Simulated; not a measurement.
# ZrS2/ZrSe2 (heterobilayer): band gap by G0W0 on PBE

How far does one-shot GW move the PBE gap of ZrS2/ZrSe2 (heterobilayer)?

Calculated with an electronic-structure code; PBE, then G0W0 on it, plane waves, PAW.

### Step 1. Starting point

The cell holds 6 atoms: 2 Zr, 2 S and 2 Se. Cell: a = 3.701 Å, b = 3.701 Å, c = 41.300 Å, α = 90.0°, β = 90.0°, γ = 120.0°. Regions: layer 1 (ZrS2), 3 atoms (1 Zr and 2 S); layer 2 (ZrSe2), 3 atoms (1 Zr and 2 Se). Vacuum lies along c.

The structure was relaxed with PBE-D3(BJ). The runs that relaxed it are not among those shown. The Coulomb interaction is cut off across the vacuum.

### Step 2. Bands along the symmetry lines

Levels along a band path and on the mesh show where this functional puts the band edges.

This step: DFT, PBE, plane waves, PAW; PAW set soft_1.

The input, input.yaml:

```yaml
crystal:
  lattice:
    - [3.7013494777, 0.0, 0.0]
    - [-1.8506747389, 3.205462676, 0.0]
    - [0.0, 0.0, 41.3]
  atoms:
    - { symbol: Zr, position: [0.0, 0.0, 0.4252441365] }
    - { symbol: S, position: [0.3333333333, 0.6666666667, 0.4598859232] }
    - { symbol: S, position: [0.6666666667, 0.3333333333, 0.3905660921] }
    - { symbol: Zr, position: [0.3333333333, 0.6666666667, 0.570327652] }
    - { symbol: Se, position: [0.0, 0.0, 0.6094339079] }
    - { symbol: Se, position: [0.6666666667, 0.3333333333, 0.5313117805] }
  periodic: [true, true, false]
kpoints:
  mp_grid: { grid: [6, 6, 1] }
  band_path:
    path:
      - [0, 0, 0]
      - [0.5, 0, 0]
      - [0.3333333333333, 0.3333333333333, 0]
      - [0, 0, 0]
    npoints: 10
hamiltonian:
  xc: pbe
  pseudopotentials: { kind: paw, paw: { folder: soft_1 } }
scf:
  occupations: { method: fermi_dirac, width: 0.02 }
  n_extra_bands: 6
output:
  eigenvalues: true
  write_density: true
  write_potential: true
  elf: true
  volumetric_format: npy
```

Command:

```console
dft run input.yaml --threads 8 --pin off --max-ram 17510MiB --backend cpu --events-out ev --progress --plain --runs-dir out
```

Numbers of over 12 decimals in the logs are rounded to 6 here.

The log of the run:

```text
scf.n_extra_bands = 6 over 34 filled bands (N_el = 68.0): the run solves 40 bands
Engine: dft, aarch64-unknown-linux-gnu
Pseudopotentials: kind: paw
Pseudopotential: Zr, paw, valence charge 12, recommended cutoff 420 eV (normal), soft_1/Zr.paw
Pseudopotential: S, paw, valence charge 6, recommended cutoff 420 eV (normal), soft_1/S.paw
Pseudopotential: Se, paw, valence charge 16, recommended cutoff 420 eV (normal), soft_1/Se.paw
Functional definition: PBE
  parameter kappa = 0.804
  parameter beta = 0.066725
  exchange = pbe_x(kappa = kappa, mu = beta*pi^2/3)
  correlation = pbe_c(beta = beta)
Crystal: 6 atoms, lattice volume = 490.005 Å³
Basis set: ecut = 420 eV, 9631 PW (Γ)
Bands: 40, of which v1, the nominal top of the filled ones, is band 34 counted from 1 (33 counted from 0)
Symmetry: 6 space group operations
Space group: P3m1 (ITA 156), of the structure as read, at distance tolerance 7.9e-5 Å
k-points: 7 of 36 (time reversal used)
Non-local potential: Zr, projectors of the file, l = 0: 3, l = 1: 2, l = 2: 2, l = 3: 1
Non-local potential: S, projectors of the file, l = 0: 2, l = 1: 2, l = 2: 1
Non-local potential: Se, projectors of the file, l = 0: 2, l = 1: 2, l = 2: 3, l = 3: 1
PAW form: soft (Blöchl's): semilocal exchange-correlation on the pseudo side does not see the compensation charge
PAW one-centre angular grid: Zr, 590 points (default); XC on 64 Gauss nodes
PAW one-centre angular grid: S, 110 points (default); XC on 64 Gauss nodes
PAW one-centre angular grid: Se, 590 points (default); XC on 64 Gauss nodes
Initial wavefunctions: pseudopotential atomic-orbital guess
Functional: x = pbe(κ = 0.804, μ = 0.219515), c = pbe(β = 0.066725)
SCF iter   1: F=—  HF=-21119.936137 eV  |F-HF|=—  |Δ(HF+E_count)|=         —  Δρ=2.41e-2  dr2=4.51e0  ethr=3.10e-3  ⟨swp⟩=12.1  Hψ=1622  notcnv=0
preconditioner: auto → Resta (q_TF=auto, 1.963 Å⁻¹)  ε∞=2.5  [insulator: Δε(μ)=0.728 eV  Ē_g=7.723 eV  σ=0.020 eV  W_gap=1.00  n_scr=30 (ndim 8)  ℏωp=9.5 eV  f_vac=0.691  D(μ)=0.00/eV (n_scr^D=0)  ε∞_Penn≈2.5  vacuum switching on, ρ_ref=4.3e-3 e/Å³]
SCF iter   2: F=—  HF=-21118.748250 eV  |F-HF|=—  |Δ(HF+E_count)|=    1.19e0  Δρ=9.76e-3  dr2=6.87e-1  ethr=3.10e-3  ⟨swp⟩=4.1  Hψ=583  notcnv=0  defer=10
preconditioner: auto → LDOS  [insulator: Δε(μ)=0.164 eV  Ē_g=6.981 eV  σ=0.020 eV  W_gap=0.96  n_scr=30 (ndim 8)  ℏωp=9.5 eV  f_vac=0.691  D(μ)=0.31/eV (n_scr^D=4)  ε∞_Penn≈2.8  β→1.0]
SCF iter   3: F=—  HF=-21118.810931 eV  |F-HF|=—  |Δ(HF+E_count)|=   6.27e-2  Δρ=6.20e-3  dr2=8.23e-1  ethr=1.01e-3  ⟨swp⟩=5.3  Hψ=752  notcnv=0  defer=10
SCF iter   4: F=—  HF=-21118.656748 eV  |F-HF|=—  |Δ(HF+E_count)|=   1.54e-1  Δρ=1.93e-3  dr2=4.51e-2  ethr=1.01e-3  ⟨swp⟩=3.9  Hψ=520  notcnv=0  defer=9
SCF iter   5: F=—  HF=-21118.652474 eV  |F-HF|=—  |Δ(HF+E_count)|=   4.27e-3  Δρ=7.28e-4  dr2=1.10e-2  ethr=6.63e-5  ⟨swp⟩=4.1  Hψ=550  notcnv=0  defer=8
SCF iter   6: F=—  HF=-21118.651072 eV  |F-HF|=—  |Δ(HF+E_count)|=   1.40e-3  Δρ=1.74e-4  dr2=4.53e-4  ethr=1.62e-5  ⟨swp⟩=3.1  Hψ=513  notcnv=0  defer=8
SCF iter   7: F=—  HF=-21118.651086 eV  |F-HF|=—  |Δ(HF+E_count)|=   1.38e-5  Δρ=8.97e-5  dr2=1.19e-4  ethr=6.67e-7  ⟨swp⟩=3.1  Hψ=493  notcnv=0  defer=8
SCF iter   8: F=—  HF=-21118.651113 eV  |F-HF|=—  |Δ(HF+E_count)|=   2.68e-5  Δρ=5.46e-5  dr2=1.52e-4  ethr=1.75e-7  ⟨swp⟩=3.1  Hψ=460  notcnv=0  defer=8
SCF iter   9: F=—  HF=-21118.651100 eV  |F-HF|=—  |Δ(HF+E_count)|=   1.32e-5  Δρ=1.63e-5  dr2=2.42e-5  ethr=1.75e-7  ⟨swp⟩=2.1  Hψ=350  notcnv=0  defer=8
SCF iter  10: F=—  HF=-21118.651261 eV  |F-HF|=—  |Δ(HF+E_count)|=   1.62e-4  Δρ=9.41e-6  dr2=6.93e-6  ethr=3.56e-8  ⟨swp⟩=2.3  Hψ=360  notcnv=0  defer=8
SCF iter  11: F=—  HF=-21118.651260 eV  |F-HF|=—  |Δ(HF+E_count)|=   8.15e-7  Δρ=5.24e-6  dr2=6.01e-7  ethr=1.02e-8  ⟨swp⟩=2.7  Hψ=377  notcnv=0  defer=8
SCF iter  12: F=-21118.651260 eV  HF=-21118.651260 eV  |F-HF|=3.02e-8  |Δ(HF+E_count)|=   6.36e-8  Δρ=2.24e-6  dr2=5.50e-8  ethr=1.47e-10  ⟨swp⟩=11.9  Hψ=1295  notcnv=0
SCF 1 converged in 12 iterations: F = -21118.651260 eV  dr2 = 5.50e-8
  greatest PAW one-centre occupation: 1.000 electrons in one spin orbital (limit 2), on the Se atom at site 5 (counted from 0), in its partial waves of l = 2
NSCF: frozen V_eff on 31 k-points
WARN: The output density's exchange-correlation potential varies sharply where the density is thin. Do not read a vacuum level from v_tot or v_xc, or from such a field of the output density. On a cell that repeats whose density bears no net charge and no dipole along the vacuum's axis use v_es (v_loc + v_h of the components); under efield.dipole_correction with no amplitude use v_es + v_field, which holds any externa [...]
SCF converged after 12 iterations
Free energy (F): -21118.651260 eV
Harris-Foulkes:  -21118.651260 eV  (|F-HF|=3.02e-8)
Internal energy: -21118.650995 eV  (E = F + TS)
E sigma→0 (E₀):  -21118.651128 eV
Entropy (-TS):   -0.000266 eV (-0.044 meV/atom)
Fermi energy:    -5.344090 eV
--- Per-component energies (eV) ---
  E_band       = -2008.600443
  E_kinetic    = 1064.897756
  E_local      = -243910.338946  (includes V_loc(G=0)·N_el)
  E_nonlocal   = -494.733134
  E_hartree    = 121314.045093
  E_xc         = -659.476025
  E_vxc        = -714.206060  (∫ρ·V_xc dr)
  E_paw        = -11403.571639  (= ΣΔE_a)
  E_vpaw       = -582.346748  (= ΣTr[D̂ρ^β])
  E_aug_tail   = -0.000797  (compensation charges beyond the density's cutoff)
  E_ewald      = 112970.526698
  E_smearing   = -0.000266  (= −TS)
  E_closure    = 0.000000  (closes the sum)
  Σ components = -21118.651260   (vs F -21118.651260, Δ=0.00e0)
--- Band table (eV; the first three rows and the last of 7) ---
  k-point 0: bands = [... 30 lower, -6.4963, -6.4104, -5.4361, -5.4361, -4.7768, -4.7768, -4.3790, -4.3790, ... 2 higher]
  k-point 1: bands = [... 30 lower, -7.0483, -6.8325, -6.2145, -6.1473, -4.7309, -4.4960, -4.0645, -3.5932, ... 2 higher]
  k-point 2: bands = [... 30 lower, -7.4439, -7.1619, -6.8004, -6.5335, -5.0613, -5.0088, -3.3517, -3.0390, ... 2 higher]
  k-point 6: bands = [... 30 lower, -7.9523, -7.7724, -7.7704, -7.4762, -4.1318, -3.4877, -3.3049, -3.2702, ... 2 higher]
```

Wall time 7 s (8 threads of Arm Neoverse V1, shared host); peak memory 1.4 GiB.

The column dr2 measures how far the density is from self-consistency, as an energy; F and HF (Harris–Foulkes) agree once it is small.

Numbers from this step:

| Quantity | Value |
| --- | --- |
| filled bands | 34 |
| gap | 0.1950 eV |
| valence top at | Γ |
| conduction bottom at | M |
| least direct gap | 0.6593 eV |
| cell height | 41.3 Å |
| thickness between outer atoms | 9.039 Å |
| ionisation potential (top face) | 5.397 eV |
| electron affinity (top face) | 5.202 eV |

Over mesh and path the gap is 0.195 eV, from k = Γ to k = (0.500, 0.000, 0.000). The least direct gap found is 0.659 eV, at k = Γ. The program's warnings for this run: xc potential rough in thin density.

Electronic bands along the path, in eV, zero at the top of the highest nominally filled band:

```tsv
point	band 31	band 32	band 33	band 34	band 35	band 36	band 37	band 38
Γ	-1.06	-0.97	0.00	0.00	0.66	0.66	1.06	1.06
halfway	-1.89	-1.39	-1.00	-0.99	0.55	0.66	1.80	2.19
M	-2.06	-1.99	-1.64	-1.07	0.20	0.23	2.30	2.55
halfway	-2.58	-2.23	-2.03	-1.75	0.86	1.08	2.25	2.29
K	-2.52	-2.34	-2.33	-2.04	1.30	1.95	2.13	2.17
halfway	-2.19	-1.91	-1.38	-1.02	1.11	1.25	1.41	1.69
Γ	-1.06	-0.97	0.00	0.00	0.66	0.66	1.06	1.06
```

ELF in the ca plane at fractional y = 0.000, with atoms of Zr and Se within 0.2 Å of it. It is the smooth field of the valence electrons, not physical close to the nuclei.

Ten even steps from '0' (0.00) to '9' (0.85), each cell a mean:
```
00000000000178578200000000001125885259996310
00000000122147884122100012232113788889985210
00000012466522322466410135664211378998752100
00000125788852125888620268886211135654210000
00000136899874237898720379996321111210000000
00000135789863136898720278986311113332100000
00000014678631113687510157875211257887531000
00000001344225653244200023443112588999874200
00000000011168887111000000111125786579986310
00000000000177268200000000000126873149997410
```
Columns run along c (16.0 Å, from fractional 0.30 to 0.69 of the cell), rows up along a (3.7 Å). Atoms in or near the plane, at fractional coordinates: Zr at (0.43, 0.00), Se at (0.61, 0.00).

Electrostatic potential energy in the ca plane at fractional y = 0.000, with atoms of Zr and Se within 0.2 Å of it. With pseudopotentials it is smooth inside the atoms' cores, unlike the true potential.

Values in eV, 6 rows by 16 columns, each cell a mean:
```
  0   0   0  -3 -28 -43 -14  -1  -1  -1  -3  -5 -16 -15  -2   0
  0   0   0  -3 -11 -21  -7  -2  -1  -3  -6  -8 -11  -8  -1   0
  0   0  -1  -5  -6  -5  -6  -3  -2  -7 -10 -14  -5  -1   0   0
  0   0  -1  -4  -6  -7  -6  -2  -1  -6  -9 -12  -5  -2   0   0
  0   0   0  -3 -17 -31  -8  -1  -1  -2  -4  -6 -15 -12  -1   0
  0   0   0  -3 -31 -44 -17  -2  -1  -1  -2  -5 -13 -13  -2   0
```
Columns run along c (16.0 Å, from fractional 0.30 to 0.69 of the cell; values clipped at the 3rd and 97th percentile), rows up along a (3.7 Å). Atoms in or near the plane, at fractional coordinates: Zr at (0.43, 0.00), Se at (0.61, 0.00).

### Step 3. One-shot GW

G0W0 replaces the xc potential by a self-energy built once from the orbitals of the start. Levels are corrected in the window of bands that the input names, at points of the mesh.

This step: G0W0 on PBE, plane waves, PAW; PAW set soft_1.

input.yaml, the sections that differ from step 2:

```yaml
kpoints:
  mp_grid: { grid: [6, 6, 1] }
scf:
  occupations: { method: fixed }
  convergence: { dr2_threshold: 1.0e-10 }
gw:
  n_empty_bands: 722
  ecut_chi: 75.0
  qp_bands: [v2, c2]
  qp_kpoints: band_edges
  screening: { model: contour_deformation }
# crystal, hamiltonian: as in step 2
# output: removed
```

The log of the run:

```text
[...]
Crystal: 6 atoms, lattice volume = 490.005 Å³
Basis set: ecut = 420 eV, 9631 PW (Γ)
Bands: 41, of which v1, the nominal top of the filled ones, is band 34 counted from 1 (33 counted from 0)
Symmetry: 6 space group operations
[...]
k-points: 7 of 36 (time reversal used)
[...]
SCF iter   1: F=—  HF=-21119.931855 eV  |F-HF|=—  |Δ(HF+E_count)|=         —  Δρ=2.40e-2  dr2=4.48e0  ethr=3.10e-3  ⟨swp⟩=6.9  Hψ=1274  notcnv=0  defer=30
[...]
SCF iter  15: F=-21118.651215 eV  HF=-21118.651215 eV  |F-HF|=2.58e-10  |Δ(HF+E_count)|=  1.13e-10  Δρ=7.71e-8  dr2=4.61e-11  ethr=1.00e-12  ⟨swp⟩=21.4  Hψ=1519  notcnv=0
SCF 1 converged in 15 iterations: F = -21118.651215 eV  dr2 = 4.61e-11
[...]
NSCF: frozen V_eff on 7 k-points
G₀W₀ screening: q 1/7
[... further progress lines ...]
SCF converged after 15 iterations
Free energy (F): -21118.651215 eV
[...]
Internal energy: -21118.651215 eV  (E = F + TS)
E sigma→0 (E₀):  -21118.651215 eV
Fermi energy:    -5.434580 eV
[...]
--- Band table (eV; the first three rows and the last of 7) ---
  k-point 0: bands = [... 30 lower, -6.4974, -6.4099, -5.4346, -5.4346, -4.7780, -4.7780, -4.3783, -4.3783, ... 3 higher]
  k-point 1: bands = [... 30 lower, -7.0494, -6.8328, -6.2137, -6.1460, -4.7321, -4.4952, -4.0658, -3.5923, ... 3 higher]
  k-point 2: bands = [... 30 lower, -7.4449, -7.1626, -6.7995, -6.5321, -5.0618, -5.0086, -3.3529, -3.0400, ... 3 higher]
  k-point 6: bands = [... 30 lower, -7.9532, -7.7713, -7.7696, -7.4753, -4.1330, -3.4872, -3.3058, -3.2713, ... 3 higher]
--- G₀W₀: contour deformation, 8 samples at zero and on the imaginary axis and 2 off it, 36 q-points, 722 empty bands' worth ---
  eigenvalues of the whole cell's RPA ε∞ on this k-mesh (on a slab, of 1 + 4πα/V) = 1.2370, 6.7198, 6.7198; static W/v taken at q = 0 is 0.319375
  gw.qp_kpoints: band_edges: 4 of 7 stored k-points solved, in 1 pass; an edge of the gap read off the rows below is read off those points alone
    valence top: of the k-points left out ik 4 came nearest to being solved in a further pass, in band 34 (counted from 1, as in the quasiparticle table): it holds the edge there only if its correction is more favourable than any solved in that band by at least 0.998 eV; those differ by 0.116 eV
    conduction bottom: of the k-points left out ik 5 came nearest to being solved in a further pass, in band 35 (counted from 1, as in the quasiparticle table): it holds the edge there only if its correction is more favourable than any solved in that band by at least 0.723 eV; those differ by 0.234 eV
    ik  band        ε_KS         Σx   Σc(E_QP)       V_xc       Z   E_QP_lin       E_QP  E_QP is
     0    33     -5.4346   -17.4793     1.4086   -15.7812  0.7101    -5.7282    -5.7240  root
     0    34     -5.4346   -17.4793     1.4086   -15.7812  0.7101    -5.7282    -5.7240  root
     0    35     -4.7780   -10.3474    -4.8896   -15.8807  0.6986    -4.1028    -4.1343  root
     0    36     -4.7780   -10.3474    -4.8896   -15.8807  0.6986    -4.1028    -4.1343  root
     1    33     -6.2137   -17.1555     1.8125   -15.0046  0.6981    -6.5586    -6.5520  root
     1    34     -6.1460   -16.8066     1.2191   -15.3214  0.7010    -6.4160    -6.4121  root
     1    35     -4.7321   -10.2238    -4.6213   -15.4311  0.6987    -4.1212    -4.1461  root
     1    36     -4.4952   -10.3908    -4.5594   -15.4276  0.6940    -4.0028    -4.0178  root
     2    33     -6.7995   -17.3001     2.0900   -14.8524  0.6838    -7.1649    -7.1571  root
     2    34     -6.5321   -17.2070     1.7413   -15.1197  0.6956    -6.8854    -6.8780  root
     2    35     -5.0618    -9.9327    -4.2840   -14.7113  0.7033    -4.5515    -4.5672  root
     2    36     -5.0086   -10.1483    -4.2265   -14.8376  0.7015    -4.5326    -4.5457  root
     3    33     -7.0781   -17.2251     2.2255   -14.5970  0.6822    -7.4921    -7.4807  root
     3    34     -6.5067   -17.4552     1.9516   -15.1220  0.6971    -6.8973    -6.8883  root
     3    35     -5.2403   -10.2336    -3.9904   -14.6337  0.7043    -4.8215    -4.8306  root
     3    36     -5.2042   -10.1163    -4.1702   -14.8055  0.7026    -4.6683    -4.6853  root
```

Wall time 14 min (8 threads); peak memory 14 GiB.

This step gave:

* bands summed: 756
* plane waves in the screening matrix: 761
* q-points in the mesh: 36
* G0W0 gap over the corrected points: 0.8935 eV
* k of the valence top: 0, 0, 0
* k of the conduction bottom: 0, -0.5, 0
* starting gap on the mesh: 0.1943 eV
* Z at the valence top: 0.7101
* Z at the conduction bottom: 0.7043
* least direct G0W0 gap over the corrected points: 1.590 eV

Over 4 of 7 irreducible mesh points the G0W0 gap is 0.893 eV, from k = Γ to k = (0.000, -0.500, 0.000). The PBE gap of this run on the mesh is 0.194 eV. The two states that bound the G0W0 gap lie that far apart at the start, so the correction of the gap is 0.893 − 0.194 = +0.699 eV. The start of this run differs from the step before in occupations.

Labels follow the order of the start: v1 is the top filled band, c1 the lowest empty one; levels that stay degenerate share a row, the window can cut a multiplet, doubted levels are not marked in this list, bands outside the window were not corrected, and the list may be a part of the corrected levels. Levels before and after the correction, in eV, zero at the valence-band top of each column:

```tsv
	conduction bottom	valence top
Kohn-Sham	0.19	0.00
G0W0	0.89	0.00
```

```tsv
	level	occupation	energy (eV)
Kohn-Sham	Γ v2-v1	2	0.000
Kohn-Sham	Γ c1-c2	0	0.657
Kohn-Sham	(0 -0.5 0) v2	2	-1.643
Kohn-Sham	(0 -0.5 0) v1	2	-1.072
Kohn-Sham	(0 -0.5 0) c1	0	0.194
Kohn-Sham	(0 -0.5 0) c2	0	0.230
G0W0	Γ v2-v1	2	0.000
G0W0	Γ c1-c2	0	1.590
G0W0	(0 -0.5 0) v2	2	-1.757
G0W0	(0 -0.5 0) v1	2	-1.164
G0W0	(0 -0.5 0) c1	0	0.893
G0W0	(0 -0.5 0) c2	0	1.039
```

The parts of the quasiparticle energy for the two states that bound the G0W0 gap, in eV on the run's own scale (QP = start + Σx + Σc − Vxc, with Σc at the quasiparticle energy):

```tsv
edge	k	band	start	Σx	Σc	Vxc	Z	QP
valence top	Γ	33	−5.435	−17.479	1.409	−15.781	0.710	−5.724
conduction bottom	(0.000, -0.500, 0.000)	35	−5.240	−10.234	−3.990	−14.634	0.704	−4.831
```

(Continued in part 2 of 2.)

[Paths, hosts, dates, memory and timing lines, banners, echoed tables and standing remarks are left out of the program output.]

[Logs are printed without paths, hosts, clocks, repeated set-up lines and the standing remarks that a program may print on its own settings, such as how far it seeks lower states.]

[Runs of the session that timed out or met a known fault of the program may be left out.]

[Cells called generated may have been cut or substituted from an entry of the Crystallography Open Database or the Materials Project.]

[Hosts, paths, dates, database ids (printed as entryN), source tags and the programs' standing remarks are cut or masked in the printed files.]
